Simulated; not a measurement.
## 1T-SnCl2 monolayer in a perpendicular field

Wanted: the out-of-plane response of the 1T-SnCl2 monolayer. A positive field points along +c.

Program: an electronic-structure code. Level of theory: plane-wave DFT, PBE-D3(BJ), built-in PAW, in the first sound run; inputs show where later runs differ. Results are calculated unless marked as measured.

Report form: the programs' logs are mostly left out.

## 1. Set-up

The cell holds 3 atoms: 2 Cl and 1 Sn. Its edges and angles: a = 3.284 Å, b = 3.284 Å, c = 36.612 Å, α = 90.0°, β = 90.0°, γ = 120.0°. Vacuum lies along c.

## 2. Relaxing the slab

The starting cell is a guess, so the in-plane lattice and the atoms are relaxed first, with the slab cut off from its images along the normal.

File input.yaml:

```yaml
crystal:
  lattice:
    - [3.284153, 0.0, 0.0]
    - [-1.6420765, 2.8441599279, 0.0]
    - [0.0, 0.0, 36.6119316774]
  atoms:
    - { symbol: Cl, position: [0.6666666667, 0.3333333333, 0.4615981519] }
    - { symbol: Sn, position: [0.0, 0.0, 0.5] }
    - { symbol: Cl, position: [0.3333333333, 0.6666666667, 0.5384018481] }
  periodic: [true, true, false]
kpoints:
  mp_grid: { grid: [12, 12, 1] }
hamiltonian:
  xc: pbe
  dispersion: d3bj
scf:
  occupations: { method: fermi_dirac, width: 0.05 }
  convergence: { dr2_threshold: 1.0e-09 }
relax:
  f_tol: 0.004
  max_steps: 90
  cell: {}
output:
  write_potential: true
  write_density: true
  volumetric_format: npy
```

Started as:

```sh
$ dft run input.yaml --threads 2 --pin off --max-ram 3072MiB --backend cpu --events-out ev --progress --plain --runs-dir out
```

The job ended after 78 s (2 threads of Arm Neoverse V1, shared host; peak memory 0.76 GiB; 2.5 min of CPU time).

The steps of the relaxation:

```tsv
step	energy less that of the first step (eV)	largest force component (eV/Å)	volume (Å³)
1	0.0000	7.4437	341.98
2	-2.9241	4.4532	352.78
3	-4.4193	1.8181	361.45
4	-5.1168	0.5453	395.91
5	-5.4371	0.0696	432.39
6	-5.6263	0.1004	471.70
7	-5.7136	0.0590	512.72
8	-5.7169	0.0411	523.01
9	-5.7173	0.0021	522.47
10*	-5.7871	0.0009	522.47
11	-5.8118	0.0018	542.51
12	-5.8212	0.0250	561.68
13	-5.8218	0.0045	567.07
14	-5.8218	0.0003	567.32
15*	-5.8226	0.0008	567.32
```

Relaxation steps marked * repeat the geometry before them on a plane-wave basis chosen anew for their cell, so energy and pressure can jump there.

The run keeps the 12 symmetry operations that it works with, so distortions that break them were not tested.

```tsv
cell as run	before	after	change
a (Å)	3.284	4.230	+28.8 %
b (Å)	3.284	4.230	+28.8 %
```

The atoms that moved most (Å, along periodic axes as changes of fractional coordinates times the final cell, across vacuum about the mean position):

```tsv
atom	dx	dy	dz	length
Cl3	0.000	0.000	0.112	0.112
Cl1	0.000	0.000	-0.112	0.112
```

The relaxed structure:

```xyz
3
Lattice="4.2300 0.0000 0.0000 -2.1150 3.6633 0.0000 0.0000 0.0000 36.6119" Properties=species:S:1:pos:R:3
Cl    2.1150    1.2211   16.7884
Sn    0.0000    0.0000   18.3060
Cl    0.0000    2.4422   19.8236
```

This step gave:

```
gap on the k-mesh : 2.415 eV
```

The lattice constant a goes from 3.284 to 4.230 Å.

## 3. Atoms held, field 0, start network

A sawtooth potential applies the field, turning back in the middle of the vacuum. With the dipole correction the typed value is the field outside the slab. The induced dipole is small, so the SCF threshold is tight.

The cell differs from the one that the last finished run ended in (c 36.612 → 21.035 Å).

File input.yaml:

```yaml
crystal:
  lattice:
    - [4.2299864565, 0.0, 0.0]
    - [-2.1149932282, 3.663275729, 0.0]
    - [0.0, 0.0, 21.0351981261]
  atoms:
    - { symbol: Cl, position: [0.6666666667, 0.3333333333, 0.4278543014] }
    - { symbol: Sn, position: [0.0, 0.0, 0.5] }
    - { symbol: Cl, position: [0.3333333333, 0.6666666667, 0.5721456986] }
kpoints:
  mp_grid: { grid: [18, 18, 1] }
  band_path:
    path: [[0, 0, 0], [0.5, 0, 0], [0.33333333, 0.33333333, 0], [0, 0, 0]]
    npoints: 16
hamiltonian:
  xc: pbe
  dispersion: d3bj
scf:
  occupations: { method: fermi_dirac, width: 0.05 }
  convergence: { dr2_threshold: 1.0e-10 }
efield:
  axis: 3
  dipole_correction: true
  ramp_position: 0.97
  ramp_width: 0.06
  amplitude: 0
output:
  dos: { projected: true, e_range: [-6, 5] }
  bader: true
  write_potential: true
  write_density: true
  volumetric_format: npy
  elf: true
```

Wall time 28 s (2 threads); peak memory 0.64 GiB.

This step gave:

```yaml
dipole_along_the_normal: 9.89e-8 e·Å
gap_along_the_path: 2.415 eV
smallest_direct_gap_along_the_path: 3.142 eV
ionisation_energy_upper_face: 6.753 eV
electron_affinity_upper_face: 4.338 eV
gap_the_smaller_of_path_and_mesh: 2.415 eV
```

Running mean over a fixed 2.8 Å (it still follows the layers) of the planar mean; the ramp of the sawtooth is left out. Table of electron's electrostatic potential energy less the Fermi level by z:

```tsv
z (Å)	electron's electrostatic potential energy less the Fermi level (eV)
3.0	5.49
3.5	5.49
4.0	5.49
4.5	5.49
5.0	5.49
5.5	5.48
6.0	5.47
6.5	5.41
7.0	5.06
7.5	3.86
8.0	2.23
8.5	0.729
9.0	-0.563
9.5	-1.59
10.0	-2.34
10.5	-2.43
11.0	-2.36
11.5	-1.67
12.0	-0.640
12.5	0.628
13.0	2.12
13.5	3.75
14.0	5.00
14.5	5.40
15.0	5.47
15.5	5.48
16.0	5.49
16.5	5.49
17.0	5.49
17.5	5.49
18.0	5.49
```

The density of states has structure finer than the step of the table below, so its rows give means over 0.25 eV, whole bins alone (the curve runs from -6 to 3.13 eV). Peaks (eV: height): -3.740: 9.24, -3.190: 21.5, -3.050: 49.8, -1.530: 8.99.

Density of states against energy, zero at the Fermi level of the run, which the smearing sets inside the gap; means over each step:

```tsv
energy (eV)	density of states (states/eV a cell)
-5.25	0
-5.00	0.423
-4.75	3.69
-4.50	3.05
-4.25	3.42
-4.00	4.34
-3.75	5.26
-3.50	2.74
-3.25	9.40
-3.00	9.08
-2.75	0
-2.50	0
-2.25	0
-2.00	0.163
-1.75	0.844
-1.50	5.76
-1.25	1.18
-1.00	0
-0.75	0
-0.50	0
-0.25	0
0.00	0
0.25	0
0.50	0
0.75	0
1.00	0
1.25	0.259
1.50	0.385
1.75	0.583
2.00	2.33
2.25	1.87
2.50	1.76
2.75	3.14
3.00	3.06
```

Projected DOS per atom over height of the atomic layer and energy from the Fermi level. Layers: Cl Sn Cl from below.

Ten even steps from '0' (0.00 states/eV) to '9' (3.63 states/eV), each cell a mean:
```
060
040
040
010
000
000
000
000
000
000
101
323
000
000
404
909
515
414
323
101
000
000
```
Columns: height of the atomic layer (Å) from 9 to 12.0; rows upwards: energy from the Fermi level (eV) from -5.96 to 3.13.

Electronic bands along the path, in eV, zero at the Fermi level of the run, which the smearing sets inside the gap:

```tsv
point	band 11	band 12	band 13	band 14	band 15	band 16	band 17	band 18
Γ	-3.23	-3.23	-3.06	-1.99	1.15	2.87	2.87	4.98
halfway	-3.61	-3.12	-3.05	-1.53	1.93	2.87	3.27	5.62
M	-3.73	-3.15	-3.07	-1.64	2.06	3.55	3.67	5.60
halfway	-3.91	-3.20	-3.05	-1.42	2.51	3.36	3.60	6.00
K	-4.19	-3.12	-3.12	-1.27	3.12	3.12	3.45	6.77
halfway	-3.51	-3.27	-3.01	-1.45	2.35	2.61	3.40	5.90
Γ	-3.23	-3.23	-3.06	-1.99	1.15	2.87	2.87	4.98
```

Electrostatic potential energy in the ca plane at fractional y = 0.000, with atoms of Sn within 0.2 Å of it. With pseudopotentials it is smooth inside the atoms' cores, unlike the true potential.

Values in eV, 6 rows by 16 columns, each cell a mean:
```
  3   3   3   3   3   3   2  -3 -10 -10  -3   2   3   3   3   3
  3   3   3   3   3   3   2   0  -7  -7   0   2   3   3   3   3
  3   3   3   3   3   3   2   0   0   0   0   2   3   3   3   3
  3   3   3   3   3   3   2   0  -1  -1   0   2   3   3   3   3
  3   3   3   3   3   3   2  -1 -10 -10  -1   2   3   3   3   3
  3   3   3   3   3   3   2  -4  -7  -8  -3   2   3   3   3   3
```
Columns run along c (16.0 Å, from fractional 0.08 to 0.84 of the cell; values clipped at the 3rd and 97th percentile), rows up along a (4.2 Å). Atoms in or near the plane, at fractional coordinates: Sn at (0.50, 0.00).

ELF in the ca plane at fractional y = 0.000, with atoms of Sn within 0.2 Å of it. It is the smooth field of the valence electrons, not physical close to the nuclei.

Values, 6 rows by 16 columns, each cell a mean:
```
0.00 0.00 0.00 0.00 0.00 0.00 0.01 0.17 0.24 0.25 0.16 0.01 0.00 0.00 0.00 0.00
0.00 0.00 0.00 0.00 0.00 0.02 0.17 0.24 0.25 0.25 0.25 0.17 0.02 0.00 0.00 0.00
0.00 0.00 0.00 0.00 0.00 0.07 0.45 0.63 0.19 0.20 0.64 0.44 0.07 0.00 0.00 0.00
0.00 0.00 0.00 0.00 0.00 0.06 0.40 0.55 0.18 0.19 0.56 0.39 0.06 0.00 0.00 0.00
0.00 0.00 0.00 0.00 0.00 0.01 0.09 0.17 0.29 0.29 0.17 0.09 0.01 0.00 0.00 0.00
0.00 0.00 0.00 0.00 0.00 0.00 0.01 0.20 0.19 0.20 0.19 0.01 0.00 0.00 0.00 0.00
```
Columns run along c (16.0 Å, from fractional 0.08 to 0.84 of the cell), rows up along a (4.2 Å). Atoms in or near the plane, at fractional coordinates: Sn at (0.50, 0.00).

Valence density in the ca plane at fractional y = 0.000, with atoms of Sn within 0.2 Å of it. It is the smooth field of the valence electrons, not physical close to the nuclei.

Ten steps, logarithmic in the rise over the least value, from '0' (0 e/Å³) to '9' (14 e/Å³), each cell a mean:
```
00000000000000000000024798631000000000000000
00000000000000000000013565321000000000000000
00000000000000000000011222211000000000000000
00000000000000000001111111111100000000000000
00000000000000000001111000111110000000000000
00000000000000000011211000112110000000000000
00000000000000000001111101111110000000000000
00000000000000000000111111111100000000000000
00000000000000000000012344211000000000000000
00000000000000000000013687521000000000000000
00000000000000000000025899631000000000000000
```
Columns run along c (16.0 Å, from fractional 0.08 to 0.84 of the cell), rows up along a (4.2 Å). Atoms in or near the plane, at fractional coordinates: Sn at (0.50, 0.00).

The gap is 2.42 eV, with the valence edge 6.75 eV and the conduction edge 4.34 eV under the upper vacuum level.

## 4. Atoms held, field 0.05 V/Å

input.yaml: that of step 3 with these lines changed.

```diff
@@ -25,6 +25,4 @@
   ramp_width: 0.06
-  amplitude: 0
+  amplitude: 0.05
 output:
-  dos: { projected: true, e_range: [-6, 5] }
-  bader: true
   write_potential: true
@@ -32,2 +30 @@
   volumetric_format: npy
-  elf: true
```

Elapsed: 21 s, on 2 threads; peak memory 0.62 GiB.

The dipole is 0.0177 e·Å, and the gap 2.415 eV.

## 5. Single point, field -0.05 V/Å

input.yaml: that of step 4 with these lines changed.

```diff
@@ -25,3 +25,3 @@
   ramp_width: 0.06
-  amplitude: 0.05
+  amplitude: -0.05
 output:
```

Run time: 21 s. Hardware: 2 threads; peak memory 0.62 GiB.

The dipole is -0.0177 e·Å, and the gap 2.415 eV.

## 6. Single point, field 0.1 V/Å

input.yaml: that of step 5 with these lines changed.

```diff
@@ -23,5 +23,5 @@
   dipole_correction: true
-  ramp_position: 0.97
-  ramp_width: 0.06
-  amplitude: -0.05
+  ramp_position: 0.9391
+  ramp_width: 0.1217
+  amplitude: 0.1
 output:
```

The job ended after 21 s (2 threads; peak memory 0.62 GiB; 42 s of CPU time).

The dipole is 0.0354 e·Å, and the gap 2.415 eV.

## 7. Single point, field 0.2 V/Å

input.yaml: that of step 6 with these lines changed.

```diff
@@ -25,3 +25,3 @@
   ramp_width: 0.1217
-  amplitude: 0.1
+  amplitude: 0.2
 output:
```

The job ended after 21 s (2 threads; peak memory 0.61 GiB; 42 s of CPU time).

The dipole is 0.0708 e·Å, and the gap 2.415 eV.

## 8. Atoms held, field 0.3 V/Å

input.yaml: that of step 7 with these lines changed.

```diff
@@ -23,6 +23,8 @@
   dipole_correction: true
-  ramp_position: 0.9391
-  ramp_width: 0.1217
-  amplitude: 0.2
+  ramp_position: 0.9357
+  ramp_width: 0.1285
+  amplitude: 0.3
 output:
+  dos: { projected: true, e_range: [-6, 5] }
+  bader: true
   write_potential: true
@@ -30 +32,2 @@
   volumetric_format: npy
+  elf: true
```

Wall time 30 s (2 threads); peak memory 0.6 GiB; 59 s of CPU time.

The dipole is 0.106 e·Å, and the gap 2.414 eV.

## 9. Response, atoms held

This step: plane-wave DFT, PBE-D3(BJ), built-in PAW; response to a field along the normal, atoms held.

The dipoles give the slope, and the difference of two potentials shows where the field is screened.

Numbers from this step:

```
equivalent conductor thickness p/(ε₀AE) : 4.133 Å
distance between the outer atoms        : 3.035 Å
```

Table of dipole of the cell by applied field:

```tsv
applied field (V/Å)	dipole of the cell (e·Å)
-0.050	-0.0177
0.000	0
0.050	0.0177
0.100	0.0354
0.200	0.0708
0.300	0.106
```

Local field over the applied field, running mean. From the potentials at -0.05 and 0.05 V/Å; running mean over 2.5 Å. Table of local field over applied field by z:

```tsv
z (Å)	local field over applied field
4.09	1.000
4.38	1.000
4.82	0.999
5.11	0.998
5.55	0.995
5.84	0.990
6.14	0.981
6.57	0.951
6.87	0.913
7.16	0.857
7.60	0.745
7.89	0.657
8.33	0.515
8.62	0.420
8.91	0.333
9.35	0.229
9.64	0.182
9.93	0.150
10.37	0.126
10.66	0.126
11.10	0.150
11.39	0.182
11.69	0.229
12.12	0.333
12.42	0.420
12.71	0.515
13.15	0.657
13.44	0.745
13.88	0.857
14.17	0.913
14.46	0.951
14.90	0.981
15.19	0.990
15.48	0.995
15.92	0.998
16.21	0.999
16.65	1.000
16.95	1.000
```

Electrons, planar mean, per unit field. Table of induced electron density by z:

z (Å), induced electron density (e/Å³ per V/Å) and a bar from the least value:
```
      4.5    0.00000 ###############
      5.0    0.00000 ###############
      5.5    0.00002 ###############
      6.0    0.00006 ###############
      6.5    0.00019 ################
      7.0    0.00057 ##################
      7.5    0.00153 #######################
      8.0    0.00292 ##############################
      8.5    0.00243 ############################
      9.0    0.00138 ######################
      9.5    0.00082 ###################
     10.0   -0.00022 ##############
     10.5   -0.00003 ###############
     11.0    0.00026 #################
     11.5   -0.00075 ###########
     12.0   -0.00131 #########
     12.5   -0.00233 ###
     13.0   -0.00300 
     13.5   -0.00162 #######
     14.0   -0.00062 ############
     14.5   -0.00020 ##############
     15.0   -0.00006 ###############
     15.5   -0.00002 ###############
     16.0    0.00000 ###############
     16.5    0.00000 ###############
```

The smaller of the gaps on the path and on the k-mesh, counted as 0 under 0.03 eV. The gap stays at 2.41 eV for applied field from -0.05 to 0.3 V/Å.

By hand: between -0.05 and 0.05 V/Å the dipole changes by 0.03539 e·Å, a slope of 0.3539 e·Å²/V. A perfect conductor of thickness t has p = ε₀AEt, so t = 180.95 × 0.3539 / 15.496 = 4.13 Å (e/ε₀ = 180.95 V·Å, A in Å²).

The induced dipole is that of a conductor 4.13 Å thick.

## 10. Field on, atoms free, field 0.1 V/Å

This step: plane-wave DFT, PBE-D3(BJ), built-in PAW.

Now the atoms may follow the field. A weak field makes forces of meV/Å to tens of meV/Å, so the force tolerance is set well below the usual one.

input.yaml, the sections that differ from step 8:

```yaml
kpoints:
  mp_grid: { grid: [12, 12, 1] }
efield:
  axis: 3
  dipole_correction: true
  ramp_position: 0.9391
  ramp_width: 0.1217
  amplitude: 0.1
relax:
  f_tol: 0.001
  max_steps: 60
output:
  write_potential: true
  write_density: true
  volumetric_format: npy
# crystal, hamiltonian, scf: as in step 8
```

Wall time 19 s (2 threads); peak memory 0.48 GiB; 37 s of CPU time.

The steps of the relaxation:

```tsv
step	energy less that of the first step (eV)	largest force component (eV/Å)
1	0.0000	0.0524
2	-0.0002	0.0170
3	-0.0001	0.0384
4	-0.0002	0.0001
```

Relaxation step 3 was tried and not accepted.

Forces are held to the 6 operations that the run works with; a distortion that breaks them can't arise in this run.

The relaxed structure:

```xyz
3
Lattice="4.2300 0.0000 0.0000 -2.1150 3.6633 0.0000 0.0000 0.0000 21.0352" Properties=species:S:1:pos:R:3
Cl    2.1150    1.2211    8.9975
Sn    0.0000    0.0000   10.5227
Cl    0.0000    2.4422   12.0325
```

This step gave:

```
gap on the k-mesh       : 2.415 eV
dipole along the normal : 0.03942 e·Å
```

The relaxation took 4 steps and lowered the energy by 2.0e-4 eV; the largest force on the free atoms ends at 5.0e-5 eV/Å.

The dipole is 0.0394 e·Å, and the gap on the mesh 2.415 eV.

## 11. Field on, atoms free, field -0.1 V/Å

The opposite sign, again from the field-free geometry; the difference of the two cancels what relaxes without a field.

input.yaml: that of step 10 with these lines changed.

```diff
@@ -22,3 +22,3 @@
   ramp_width: 0.1217
-  amplitude: 0.1
+  amplitude: -0.1
 relax:
```

Wall time 15 s (2 threads); peak memory 0.49 GiB; 29 s of CPU time.

The steps of the relaxation:

```tsv
step	energy less that of the first step (eV)	largest force component (eV/Å)
1	0.0000	0.0524
2	-0.0002	0.0170
3	-0.0002	0.0000
```

Forces are held to the 6 operations that the run works with; a distortion that breaks them can't arise in this run.

The relaxed structure:

```xyz
3
Lattice="4.2300 0.0000 0.0000 -2.1150 3.6633 0.0000 0.0000 0.0000 21.0352" Properties=species:S:1:pos:R:3
Cl    2.1150    1.2211    9.0027
Sn    0.0000    0.0000   10.5125
Cl    0.0000    2.4422   12.0377
```

This step gave:

| Quantity | Value |
| --- | --- |
| dipole along the normal | -0.03942 e·Å |

The relaxation took 3 steps and lowered the energy by 2.0e-4 eV; the largest force on the free atoms ends at 4.4e-5 eV/Å.

The dipole is -0.0394 e·Å, and the gap on the mesh 2.415 eV.

## 12. Response, atoms relaxed

This step: plane-wave DFT, PBE-D3(BJ), built-in PAW; response to a field along the normal, atoms relaxed.

The same analysis on the two relaxed runs holds the ionic part too; their mesh is coarser, so small differences from the held value can come from that.

Numbers from this step:

- equivalent conductor thickness p/(ε₀AE): 4.604 Å

Dipole of the cell against applied field:

```tsv
applied field (V/Å)	dipole of the cell (e·Å)
-0.1000	-0.0394
0.1000	0.0394
```

Local field over the applied field, running mean. From the potentials at -0.1 and 0.1 V/Å; running mean over 2.5 Å. The local field over applied field by z:

```tsv
z (Å)	local field over applied field
4.09	1.000
4.53	1.000
4.97	0.999
5.40	0.996
5.84	0.989
6.28	0.968
6.72	0.906
7.16	0.763
7.60	0.729
8.03	0.744
8.47	0.656
8.91	0.221
9.35	0.209
9.79	0.0912
10.23	-0.308
10.81	-0.308
11.25	0.0912
11.69	0.209
12.12	0.221
12.56	0.656
13.00	0.744
13.44	0.729
13.88	0.763
14.32	0.906
14.75	0.968
15.19	0.989
15.63	0.996
16.07	0.999
16.51	1.000
16.95	1.000
```

Electrons, planar mean, per unit field. The induced electron density by z:

z (Å), induced electron density (e/Å³ per V/Å) and a bar from the least value:
```
     4.09     0.0000 ###############
     4.38     0.0000 ###############
     4.82     0.0000 ###############
     5.11     0.0000 ###############
     5.55     0.0000 ###############
     5.84     0.0000 ###############
     6.14     0.0001 ###############
     6.57     0.0003 ###############
     6.87     0.0005 ###############
     7.16     0.0011 ###############
     7.60     0.0031 ################
     7.89     0.0061 #################
     8.33     0.0128 ###################
     8.62     0.0070 #################
     8.91     0.0000 ###############
     9.35    -0.0099 ############
     9.64    -0.0259 #######
     9.93    -0.0501 
    10.37    -0.0461 #
    10.66     0.0461 #############################
    11.10     0.0501 ##############################
    11.39     0.0259 #######################
    11.69     0.0099 ##################
    12.12     0.0000 ###############
    12.42    -0.0070 #############
    12.71    -0.0128 ###########
    13.15    -0.0061 #############
    13.44    -0.0031 ##############
    13.88    -0.0011 ###############
    14.17    -0.0005 ###############
    14.46    -0.0003 ###############
    14.90    -0.0001 ###############
    15.19     0.0000 ###############
    15.48     0.0000 ###############
    15.92     0.0000 ###############
    16.21     0.0000 ###############
    16.65     0.0000 ###############
    16.95     0.0000 ###############
```

The induced dipole is that of a conductor 4.60 Å thick.

(Continued in part 2 of 2.)

[Logs are printed without paths, hosts, clocks, repeated set-up lines and the standing remarks that a program may print on its own settings, such as how far it seeks lower states.]

[Hosts, paths, dates, database ids (printed as entryN), source tags and the programs' standing remarks are cut or masked in the printed files.]

[Maps of the electrostatic potential energy from the program leave out the sawtooth potential of an applied field or a dipole correction, so their vacuum need not be flat; planar profiles and work functions include it.]

[The density of states shown here was stored with 400 of the rows of the run's finer table, so its peaks can read low, often by over a quarter, or be missed, and its means over a window can be off by a tenth or more.]
